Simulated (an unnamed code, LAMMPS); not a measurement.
# A ladder of settings on glassy 63ZnO-37GeO2 (mol %) (102 atoms), part 2 of 3

Aim: see how far forces, energy, pressure and gap of glassy 63ZnO-37GeO2 (mol %) (102 atoms) move when the settings change, and what each change costs. A setting counts as converged where the r.m.s. difference of forces stays under 1 % of the r.m.s. force.

unnamed code; Kohn-Sham DFT, PBE, PAW (set soft_2), plane waves.

The cell: 27 Zn, 16 Ge and 59 O. The quench rate of 50 K/ps is many orders above laboratory rates. The starting topology of bonds comes from the classical model. Sampling is at Γ alone, for a cell whose shortest periodic width is 11 Å.

So far. Step 4 (Functional LDA): Forces differ from the reference by 165 meV/Å r.m.s., 20 % of their size; the pressure by -9.6 GPa and the gap by -0.10 eV.

## 5. Functional RPBE

This functional strengthens the gradient correction of exchange, which tends to weaken binding against PBE.

This step: Kohn-Sham DFT, RPBE, PAW (set soft_2), plane waves (unnamed code).

Contents of input.yaml:

```yaml
crystal:
  lattice:
    - [11.17787, 0.0, 0.0]
    - [0.0, 11.17787, 0.0]
    - [0.0, 0.0, 11.17787]
  atoms:
    [... the 102 atom lines of step 3 ...]
kpoints:
  mp_grid: { grid: [1, 1, 1] }
hamiltonian:
  xc: rpbe
scf:
  occupations: { method: fixed }
output:
  forces: true
  stress: true
  populations: true
  dos:
    method: { smearing: { sigma: 0.15 } }
    de: 0.1
    projected: { site_lists: { Ge: [Ge], O: [O], Zn: [Zn] } }
  eigenvalues: true
```

On the command line:

```bash
dft run input.yaml --threads 4 --pin off --max-ram 8192MiB --backend cpu --events-out ev --progress --plain --runs-dir out
```

Numbers of over 12 decimals in the logs are rounded to 6 here.

Output:

```text
[...]
Crystal: 102 atoms, lattice volume = 1396.616 Å³
Basis set: ecut = 420 eV, 27201 PW (Γ), exchange–correlation on 150×150×150 points (8 copies of the dense FFT grid, shifted against one another)
Bands: 553, of which v1, the nominal top of the filled ones, is band 451 counted from 1 (450 counted from 0)
Symmetry: 1 space group operations
[...]
k-points: 1
[...]
SCF iter   1: F=—  HF=-192144.367063 eV  |F-HF|=—  |Δ(HF+E_count)|=         —  Δρ=6.48e-3  dr2=5.59e-1  ethr=1.77e-3  ⟨swp⟩=5.0  Hψ=1893  notcnv=0  defer=100
[...]
SCF iter  10: F=—  HF=-192144.249304 eV  |F-HF|=—  |Δ(HF+E_count)|=   9.84e-7  Δρ=3.90e-6  dr2=1.82e-7  ethr=9.20e-11  ⟨swp⟩=2.0  Hψ=833  notcnv=0  defer=96
SCF iter  11: F=-192144.249304 eV  HF=-192144.249304 eV  |F-HF|=8.03e-9  |Δ(HF+E_count)|=   7.44e-8  Δρ=2.18e-6  dr2=5.45e-8  ethr=1.11e-11  ⟨swp⟩=12.0  Hψ=2798  notcnv=0
SCF 1 converged in 11 iterations: F = -192144.249304 eV  dr2 = 5.45e-8
[...]
SCF converged after 11 iterations
Free energy (F): -192144.249304 eV
[...]
Internal energy: -192144.249304 eV  (E = F + TS)
E sigma→0 (E₀):  -192144.249304 eV
Fermi energy:    6.043608 eV
[...]
Σ components = -192144.249304   (vs F -192144.249304, Δ=0.00e0)
--- Forces (eV/Å), atoms counted from 1 ---
  atom   1  Zn     0.27556629     0.32050432    -0.99213718
  atom   2  Zn    -0.30690580    -0.63746956    -0.61183865
  atom   3  Zn    -1.43021845    -0.02757951     0.56445020
  atom   4  Zn     0.94764176     0.08360136     0.20407033
[...]
atom 102  O     -0.10066948    -0.22817343    -0.13237977
  max |Σ_I F_I| component: 5.71e-5 eV/Å
--- Stress (GPa, compression-positive) ---
        9.377039      -0.320362      -0.098491
       -0.320362      10.043046      -0.703755
       -0.098491      -0.703755      10.967451
  P = ⅓ Tr σ = 10.1292 GPa (101.292 kbar)
--- Band table (eV) ---
[...]
--- Löwdin populations: 102 sites ---
  site symbol       q [e]
     0     Zn     10.5574
     1     Zn     10.5078
     2     Zn     10.5097
[...]
101      O      7.2285
  spilling = 0.007043 (of n_electrons = 902.000000)
```

The job ended after 34 s (4 threads of Intel Xeon Platinum 8488C (Sapphire Rapids), shared host; peak memory 2.3 GiB; 2.1 min of CPU time).

Forces differ from the reference by 49 meV/Å r.m.s., 5.9 % of their size; the pressure by +3.7 GPa and the gap by +0.098 eV.

## 6. Accuracy high

The program's preset is set to high. The cutoff stays at 420 eV, so this doesn't test the plane-wave basis.

This step: Kohn-Sham DFT, PBE, PAW (set soft_2), plane waves (unnamed code).

Changes to input.yaml since step 5:

```diff
@@ -10,3 +10,3 @@
 hamiltonian:
-  xc: rpbe
+  xc: pbe
 scf:
@@ -22 +22,2 @@
   eigenvalues: true
+accuracy: high
```

Output:

```text
[...]
Crystal: 102 atoms, lattice volume = 1396.616 Å³
Basis set: ecut = 420 eV, 27201 PW (Γ), exchange–correlation on 180×180×180 points (8 copies of the dense FFT grid, shifted against one another)
Bands: 553, of which v1, the nominal top of the filled ones, is band 451 counted from 1 (450 counted from 0)
Symmetry: 1 space group operations
[...]
k-points: 1
[...]
SCF iter   1: F=—  HF=-191802.614525 eV  |F-HF|=—  |Δ(HF+E_count)|=         —  Δρ=2.78e-3  dr2=1.65e-1  ethr=1.77e-3  ⟨swp⟩=5.0  Hψ=1894  notcnv=0  defer=100
[...]
SCF iter  13: F=—  HF=-191802.595874 eV  |F-HF|=—  |Δ(HF+E_count)|=   3.29e-9  Δρ=2.91e-7  dr2=1.20e-9  ethr=1.00e-12  ⟨swp⟩=2.0  Hψ=833  notcnv=0
SCF iter  14: F=-191802.595874 eV  HF=-191802.595874 eV  |F-HF|=1.46e-10  |Δ(HF+E_count)|=  3.20e-10  Δρ=1.34e-7  dr2=2.64e-10  ethr=1.00e-12  ⟨swp⟩=4.0  Hψ=1664  notcnv=0
SCF 1 converged in 14 iterations: F = -191802.595874 eV  dr2 = 2.64e-10
[...]
SCF converged after 14 iterations
Free energy (F): -191802.595874 eV
[...]
Internal energy: -191802.595874 eV  (E = F + TS)
E sigma→0 (E₀):  -191802.595874 eV
Fermi energy:    5.845778 eV
[...]
Σ components = -191802.595874   (vs F -191802.595874, Δ=0.00e0)
--- Forces (eV/Å), atoms counted from 1 ---
  atom   1  Zn     0.29578763     0.34130198    -0.94378844
  atom   2  Zn    -0.28382062    -0.68013482    -0.62362928
  atom   3  Zn    -1.34728843    -0.04772535     0.56273193
  atom   4  Zn     1.01191015     0.06876235     0.25014089
[...]
atom 102  O     -0.00310518    -0.10559156    -0.13150603
  max |Σ_I F_I| component: 1.57e-6 eV/Å
--- Stress (GPa, compression-positive) ---
        5.764610      -0.302356      -0.043605
       -0.302356       6.208897      -0.654115
       -0.043605      -0.654115       7.216878
  P = ⅓ Tr σ = 6.3968 GPa (63.968 kbar)
--- Band table (eV) ---
[...]
--- Löwdin populations: 102 sites ---
  site symbol       q [e]
     0     Zn     10.5635
     1     Zn     10.5151
     2     Zn     10.5182
[...]
101      O      7.2173
  spilling = 0.007159 (of n_electrons = 902.000000)
```

It took 43 s on 4 threads; peak memory 2.5 GiB.

Forces differ from the reference by 0.012 meV/Å r.m.s., 0.0015 % of their size, well within a tolerance of 1 %.

## 7. Functional PBEsol

PBEsol restores the gradient expansion of exchange for slowly varying densities and usually gives shorter bonds in solids than PBE.

This step: Kohn-Sham DFT, PBEsol, PAW (set soft_2), plane waves (unnamed code).

input.yaml, the sections that differ from step 6:

```yaml
hamiltonian:
  xc: pbesol
output:
  forces: true
  stress: true
  populations: intrinsic
  dos:
    method: { smearing: { sigma: 0.1 } }
    de: 0.1
    projected: { site_lists: { Ge: [Ge], O: [O], Zn: [Zn] } }
  eigenvalues: true
# crystal, kpoints, scf: as in step 6
# accuracy: removed
```

Output:

```text
[...]
Crystal: 102 atoms, lattice volume = 1396.616 Å³
Basis set: ecut = 420 eV, 27201 PW (Γ), exchange–correlation on 150×150×150 points (8 copies of the dense FFT grid, shifted against one another)
Bands: 553, of which v1, the nominal top of the filled ones, is band 451 counted from 1 (450 counted from 0)
Symmetry: 1 space group operations
[...]
k-points: 1
[...]
SCF iter   1: F=—  HF=-189721.485633 eV  |F-HF|=—  |Δ(HF+E_count)|=         —  Δρ=1.35e-2  dr2=2.06e0  ethr=1.77e-3  ⟨swp⟩=5.0  Hψ=1896  notcnv=0  defer=100
[...]
SCF iter  10: F=—  HF=-189720.919047 eV  |F-HF|=—  |Δ(HF+E_count)|=   1.03e-6  Δρ=5.74e-6  dr2=4.15e-7  ethr=9.38e-11  ⟨swp⟩=2.0  Hψ=908  notcnv=0  defer=97
SCF iter  11: F=-189720.919047 eV  HF=-189720.919047 eV  |F-HF|=6.21e-8  |Δ(HF+E_count)|=   5.64e-8  Δρ=1.47e-6  dr2=3.80e-8  ethr=1.11e-11  ⟨swp⟩=10.0  Hψ=2811  notcnv=0
SCF 1 converged in 11 iterations: F = -189720.919047 eV  dr2 = 3.80e-8
[...]
SCF converged after 11 iterations
Free energy (F): -189720.919047 eV
[...]
Internal energy: -189720.919047 eV  (E = F + TS)
E sigma→0 (E₀):  -189720.919047 eV
Fermi energy:    5.694443 eV
[...]
Σ components = -189720.919047   (vs F -189720.919047, Δ=0.00e0)
--- Forces (eV/Å), atoms counted from 1 ---
  atom   1  Zn     0.34952184     0.38981319    -0.87029727
  atom   2  Zn    -0.22220058    -0.79230553    -0.65131076
  atom   3  Zn    -1.21752051    -0.07584884     0.57784078
  atom   4  Zn     1.11128064     0.04120766     0.31680052
[...]
atom 102  O      0.13988194     0.07484655    -0.11699174
  max |Σ_I F_I| component: 7.02e-5 eV/Å
--- Stress (GPa, compression-positive) ---
        1.113751      -0.263568       0.064641
       -0.263568       1.196145      -0.579611
        0.064641      -0.579611       2.335800
  P = ⅓ Tr σ = 1.5486 GPa (15.486 kbar)
--- Band table (eV) ---
[...]
--- intrinsic populations: 102 sites ---
  site symbol       q [e]
     0     Zn     10.5960
     1     Zn     10.5415
     2     Zn     10.5418
[...]
101      O      7.3727
  spilling = -0.000000 (of n_electrons = 902.000000)
```

The job ended after 33 s (4 threads; peak memory 2.3 GiB).

Forces differ from the reference by 76 meV/Å r.m.s., 9.1 % of their size; the pressure by -4.8 GPa and the gap by -0.056 eV.

## 8. Other settings

Changed here: scf.mixing.algorithm = "broyden", scf.mixing.beta = 0.2 and scf.n_extra_bands = 8.

This step: Kohn-Sham DFT, PBE, PAW (set soft_2), plane waves (unnamed code).

input.yaml, the sections that differ from step 7:

```yaml
hamiltonian:
  xc: pbe
scf:
  occupations: { method: fixed }
  mixing: { algorithm: broyden, beta: 0.2 }
  n_extra_bands: 8
output:
  forces: true
  stress: true
  populations: true
  dos:
    method: { smearing: { sigma: 0.1 } }
    de: 0.1
    projected: { site_lists: { Ge: [Ge], O: [O], Zn: [Zn] } }
  eigenvalues: true
# crystal, kpoints: as in step 7
```

Output:

```text
[...]
Crystal: 102 atoms, lattice volume = 1396.616 Å³
Basis set: ecut = 420 eV, 27201 PW (Γ), exchange–correlation on 150×150×150 points (8 copies of the dense FFT grid, shifted against one another)
Bands: 459, of which v1, the nominal top of the filled ones, is band 451 counted from 1 (450 counted from 0)
Symmetry: 1 space group operations
[...]
k-points: 1
[...]
SCF iter   1: F=—  HF=-191802.615681 eV  |F-HF|=—  |Δ(HF+E_count)|=         —  Δρ=2.78e-3  dr2=1.66e-1  ethr=1.77e-3  ⟨swp⟩=5.0  Hψ=1795  notcnv=0  defer=6
[...]
SCF iter  13: F=—  HF=-191802.595874 eV  |F-HF|=—  |Δ(HF+E_count)|=   1.84e-7  Δρ=3.55e-6  dr2=1.15e-7  ethr=1.11e-11  ⟨swp⟩=10.0  Hψ=2252  notcnv=0  κ⁻¹=4.4e-5(r=8)
SCF iter  14: F=-191802.595874 eV  HF=-191802.595874 eV  |F-HF|=1.48e-8  |Δ(HF+E_count)|=   1.23e-7  Δρ=2.14e-6  dr2=4.31e-8  ethr=1.11e-11  ⟨swp⟩=4.0  Hψ=1449  notcnv=0
SCF 1 converged in 14 iterations: F = -191802.595874 eV  dr2 = 4.31e-8
[...]
SCF converged after 14 iterations
Stability not checked: this state was not tested for a lower state beside it, because the mixer in use, unlike msr1, does not test its closes by its own steps (another_mixer; see scf.mixing.algorithm and scf.lower_state_search)
Free energy (F): -191802.595874 eV
[...]
Internal energy: -191802.595874 eV  (E = F + TS)
E sigma→0 (E₀):  -191802.595874 eV
Fermi energy:    5.845775 eV
[...]
Σ components = -191802.595874   (vs F -191802.595874, Δ=0.00e0)
--- Forces (eV/Å), atoms counted from 1 ---
  atom   1  Zn     0.29579251     0.34130893    -0.94379277
  atom   2  Zn    -0.28382152    -0.68013646    -0.62364146
  atom   3  Zn    -1.34729639    -0.04772848     0.56271434
  atom   4  Zn     1.01193915     0.06875907     0.25014261
[...]
atom 102  O     -0.00310820    -0.10559133    -0.13151772
  max |Σ_I F_I| component: 1.03e-4 eV/Å
--- Stress (GPa, compression-positive) ---
        5.764577      -0.302358      -0.043605
       -0.302358       6.208866      -0.654116
       -0.043605      -0.654116       7.216837
  P = ⅓ Tr σ = 6.3968 GPa (63.968 kbar)
--- Band table (eV) ---
[...]
--- Löwdin populations: 102 sites ---
  site symbol       q [e]
     0     Zn     10.5635
     1     Zn     10.5151
     2     Zn     10.5182
[...]
101      O      7.2173
  spilling = 0.007159 (of n_electrons = 902.000000)
```

Elapsed: 34 s, on 4 threads; peak memory 2.2 GiB; 2.1 min of CPU time.

Forces differ from the reference by 0.013 meV/Å r.m.s., 0.0015 % of their size, well within a tolerance of 1 %.

## 9. All settings compared

Each row is set against the plane-wave reference (Kohn-Sham DFT, PBE, PAW (set soft_2), plane waves; r.m.s. force component 0.833 eV/Å). Energies are set beside the reference only for runs with its functional, potentials and electron count. Times are for 4 threads of Intel Xeon Platinum 8488C (Sapphire Rapids), shared host. The reference's time includes grids, which some other runs skip.

| run | Δ force, r.m.s. (meV/Å) | share of r.m.s. force (%) | Δ energy (meV/atom) | Δ pressure (GPa) | Δ gap (eV) | cycles | time | host memory (GiB) |
| --- | --- | --- | --- | --- | --- | --- | --- | --- |
| reference | - | - | - | - | - | 10 | 35 s | 2.3 |
| functional LDA | 165 | 19.8 | - | -9.63 | -0.102 | 11 | 33 s | 2.2 |
| functional RPBE | 49.3 | 5.92 | - | 3.73 | 0.098 | 11 | 34 s | 2.3 |
| accuracy high | 0.012 | 0.0015 | 0 | 0 | 0 | 14 | 43 s | 2.5 |
| functional PBEsol | 76.1 | 9.13 | - | -4.85 | -0.0561 | 11 | 33 s | 2.3 |
| scf.mixing.algorithm = "broyden", scf.mixing.beta = 0.2 and scf.n_extra_bands = 8 | 0.013 | 0.0015 | 0 | 0 | 0 | 14 | 34 s | 2.2 |

## 10. What the reference run shows

With the settings judged, the reference run is read for its physics.

Neighbours are counted within 2.50 Å (O-Zn), 2.17 Å (O-Ge).

Length of the force by element and coordination:

| element | coordination | atoms | mean length of the force (eV/Å) | spread | least | most |
| --- | --- | --- | --- | --- | --- | --- |
| Ge | all | 16 | 1.15 | 0.507 | 0.424 | 2.11 |
| O | all | 59 | 1.54 | 0.656 | 0.169 | 2.77 |
| O | 2 | 17 | 1.60 | 0.612 | 0.460 | 2.77 |
| O | 3 | 30 | 1.76 | 0.491 | 0.398 | 2.66 |
| O | 4 | 11 | 0.943 | 0.662 | 0.169 | 2.13 |
| O | 5 | 1 | 0.311 | 0 | 0.311 | 0.311 |
| Zn | all | 27 | 0.845 | 0.337 | 0.301 | 1.46 |
| Zn | 3 | 3 | 1.06 | 0.235 | 0.785 | 1.36 |
| Zn | 4 | 20 | 0.797 | 0.334 | 0.301 | 1.46 |
| Zn | 5 | 4 | 0.922 | 0.341 | 0.405 | 1.31 |

Löwdin charges by element and coordination (they lack the spilled electrons, 0.063 e an atom on average):

| element | coordination | atoms | mean charge (e) | spread | least | most |
| --- | --- | --- | --- | --- | --- | --- |
| Ge | all | 16 | 1.56 | 0.0392 | 1.48 | 1.65 |
| O | all | 59 | -0.98 | 0.141 | -1.26 | -0.765 |
| O | 2 | 17 | -0.848 | 0.0798 | -0.981 | -0.765 |
| O | 3 | 30 | -0.984 | 0.0953 | -1.25 | -0.775 |
| O | 4 | 11 | -1.15 | 0.105 | -1.26 | -1.01 |
| O | 5 | 1 | -1.23 | 0 | -1.23 | -1.23 |
| Zn | all | 27 | 1.46 | 0.0221 | 1.42 | 1.50 |
| Zn | 3 | 3 | 1.46 | 0.008 | 1.45 | 1.47 |
| Zn | 4 | 20 | 1.46 | 0.0213 | 1.42 | 1.50 |
| Zn | 5 | 4 | 1.43 | 0.0188 | 1.42 | 1.46 |

States in the cell by windows of 1 eV, zero at the Fermi level; the larger projections on atomic orbitals stand beside the total:

| from (eV) | to (eV) | total | O p | Zn d | Zn s | O s |
| --- | --- | --- | --- | --- | --- | --- |
| -18 | -17 | 37.5 | 0.2 | 0.6 | 1.2 | 30.9 |
| -17 | -16 | 13.0 | 0.1 | 0.3 | 0.4 | 11.0 |
| -16 | -15 | 1.3 | 0.0 | 0.0 | 0.0 | 1.1 |
| -15 | -11 | 0.0 | 0.0 | 0.0 | 0.0 | 0.0 |
| -11 | -10 | 5.3 | 3.1 | 0.1 | 0.0 | 0.4 |
| -10 | -9 | 8.4 | 4.9 | 0.3 | 0.1 | 0.6 |
| -9 | -8 | 12.4 | 7.2 | 1.2 | 0.4 | 0.9 |
| -8 | -7 | 22.7 | 11.0 | 7.8 | 1.1 | 0.4 |
| -7 | -6 | 105.6 | 33.9 | 63.8 | 2.4 | 0.5 |
| -6 | -5 | 136.8 | 27.0 | 104.0 | 2.3 | 0.7 |
| -5 | -4 | 90.2 | 28.0 | 55.0 | 2.3 | 1.7 |
| -4 | -3 | 68.0 | 45.5 | 15.6 | 1.8 | 1.6 |
| -3 | -2 | 82.2 | 67.1 | 10.2 | 0.9 | 1.0 |
| -2 | -1 | 64.8 | 55.3 | 7.0 | 0.4 | 0.4 |
| -1 | 0 | 25.5 | 21.7 | 2.8 | 0.2 | 0.2 |
| 0 | 1 | 4.2 | 2.1 | 0.1 | 1.0 | 0.5 |
| 1 | 2 | 0.0 | 0.0 | 0.0 | 0.0 | 0.0 |
| 2 | 3 | 9.0 | 1.9 | 0.1 | 3.8 | 1.2 |
| 3 | 4 | 15.3 | 3.0 | 0.1 | 5.1 | 1.8 |
| 4 | 5 | 20.0 | 3.6 | 0.1 | 6.5 | 1.8 |

With fixed occupations the program's Fermi level is the highest filled level.

Between -26 and -18 eV lie 226 more states.

The levels nearest the highest filled one (over half full), pooled over k-points and spins:

| level less the highest filled one (eV) | occupation |
| --- | --- |
| -0.6 | 2 |
| -0.470 | 2 |
| -0.270 | 2 |
| -0.186 | 2 |
| -0.101 | 2 |
| 0 | 2 |
| 0.658 | 0 |
| 2.37 | 0 |
| 2.57 | 0 |
| 2.68 | 0 |
| 2.82 | 0 |
| 2.94 | 0 |

Valence density in the ab plane at fractional z = 0.097, with atoms of Zn and Ge and O within 0.2 Å of it. It is the smooth field of the valence electrons, not physical close to the nuclei.

Values in e/Å³, 13 rows by 16 columns, each cell a mean:
```
 1  1  0  0  0  0  0  0  0  3  4  0  0  0  0  0
 0  0  0  1  1  0  0  0  0  8 12  1  2  0  1  0
 0  0  1  4  2  0  0  0  0  0  0  3  4  2 17  2
 0  0  0  1  0  0  0  0  0  0  0  0  0  0  3  1
 0  0  0  0  1  1  0  0  0  0  0  0  0  1  3  2
 1  0  0  0  4  3  0  0  1  0  0  1  4  1  1  1
13  1  0  0  0  0  0  0  1  0  0  1  7  1  0  3
 1  0  0  0  0  0  0  0  0  0  0  0  0  2  2  1
 0  0  0  0  0  0  0  0  0  0  0  0  0  1  1  0
 0  0  0  0  0  0  0  2  1  0  0  0  0  0  0  0
 0  0  0  0  0  0  0  4  2  0  0  0  0  0  2  4
 1  1  0  0  0  0  0  0  0  0  0  0  0  0  1  2
 6 14  0  0  0  0  0  0  0  0  1  1  0  0  0  0
```
Columns run along a (11.2 Å), rows up along b (11.2 Å). Atoms in or near the plane, at fractional coordinates: Zn at (0.07, 0.03), Zn at (0.01, 0.49), Ge at (0.62, 0.90), Ge at (0.90, 0.79), O at (0.75, 0.82), O at (0.22, 0.81), O at (0.94, 0.16), O at (0.48, 0.21), O at (0.30, 0.58).

Electrostatic potential energy in the ab plane at fractional z = 0.097, with atoms of Zn and Ge and O within 0.2 Å of it. With pseudopotentials it is smooth inside the atoms' cores, unlike the true potential.

Ten even steps from '_' (-34 eV) to '@' (12 eV), each cell a mean:
```
**----==##%%@@@@@@@@@@@@@@@@@@@@%%##++====##%%@@@@@@@@@@@@@@%%
%%%%%%%%%%@@@@@@@@@@@@@@@@@@@@@@##==..__..==##@@@@@@@@@@@@@@%%
%%@@@@@@@@@@@@%%@@@@@@@@@@@@@@@@##--______--**##%%@@%%####%%%%
%%@@@@@@@@##::..++@@@@@@@@@@@@@@%%++::..::==..__::**++--::==##
%%@@@@@@@@**____::%%@@@@@@@@@@@@@@%%##**##**..____==::____..==
%%@@@@@@@@%%++==**@@@@@@@@@@@@@@@@@@@@@@@@@@##++****::____..==
%%@@@@@@@@@@%%%%%%%%@@@@@@@@@@@@@@@@@@@@@@@@@@@@@@%%**----++##
@@@@@@@@@@@@%%####%%@@@@@@@@@@@@@@@@@@@@@@@@@@@@@@@@%%++::++%%
@@@@@@@@@@@@%%%%**++##@@@@@@@@%%%%%%@@@@@@@@@@@@@@@@%%--__::%%
%%%%@@@@@@@@@@##..__..##@@%%##++==++##@@@@@@%%**++##%%**++**%%
--==##%%@@@@@@%%::__::%%@@%%**--::==##%%@@%%==....::**%%%%##++
__..==%%@@@@@@@@%%##%%@@@@@@##++==**%%@@@@%%--____..++%%%%==..
__..==%%@@@@@@@@@@@@@@@@@@@@@@%%##%%@@@@@@%%**--::==##%%%%==..
--==##%%@@@@@@@@@@@@@@@@@@@@@@@@@@@@@@@@@@@@%%%%##%%++==**##++
%%%%%%@@@@@@@@@@@@@@@@@@@@@@@@@@@@@@@@@@@@@@@@@@@@%%::__--%%%%
@@@@@@@@@@@@@@@@@@@@@@@@@@@@@@@@@@@@@@@@@@@@@@@@@@@@++==**@@@@
@@@@@@@@@@@@@@@@@@@@@@@@@@@@@@@@@@@@@@@@@@@@@@@@@@@@%%%%%%@@@@
@@@@@@@@@@@@@@@@@@@@@@@@@@%%**++%%@@@@@@@@@@@@@@@@%%%%%%%%%%@@
@@@@@@@@@@@@@@@@@@@@@@@@@@++____==@@@@@@@@@@@@@@@@%%%%%%****##
##@@@@@@@@@@@@@@@@@@@@@@@@**::..++@@@@@@@@@@@@@@@@@@@@**..__..
##%%%%%%@@@@@@@@@@@@@@@@@@@@%%%%@@@@@@@@@@@@@@@@@@@@@@##..__..
**==--++##@@@@@@@@@@@@@@@@@@@@@@@@@@@@@@@@@@@@@@@@@@@@@@%%**##
--____..++%%@@@@@@@@@@@@@@@@@@@@@@@@@@@@##**%%@@@@@@@@@@@@@@##
--____..==%%@@@@@@@@@@@@@@@@@@@@@@@@%%%%##**%%@@@@@@@@@@@@@@##
```
Columns run along a (11.2 Å; values clipped at the 3rd and 97th percentile), rows up along b (11.2 Å). Atoms in or near the plane, at fractional coordinates: Zn at (0.07, 0.03), Zn at (0.01, 0.49), Ge at (0.62, 0.90), Ge at (0.90, 0.79), O at (0.75, 0.82), O at (0.22, 0.81), O at (0.94, 0.16), O at (0.48, 0.21), O at (0.30, 0.58).

Mean Löwdin charges: Ge +1.56, O -0.98, Zn +1.46 e (they miss 0.72 % of the electrons, so they add up to more than the cell's charge). The largest share in the top eV of filled states is O p (87 % of the projected weight), and in the lowest eV of empty states Zn s (51 % of the projected weight).

[end of part 2 of 3]

[Logs are printed without paths, hosts, clocks, repeated set-up lines and the standing remarks that a program may print on its own settings, such as how far it seeks lower states.]

[Hosts, paths, dates, database ids (printed as entryN), source tags and the programs' standing remarks are cut or masked in the printed files.]
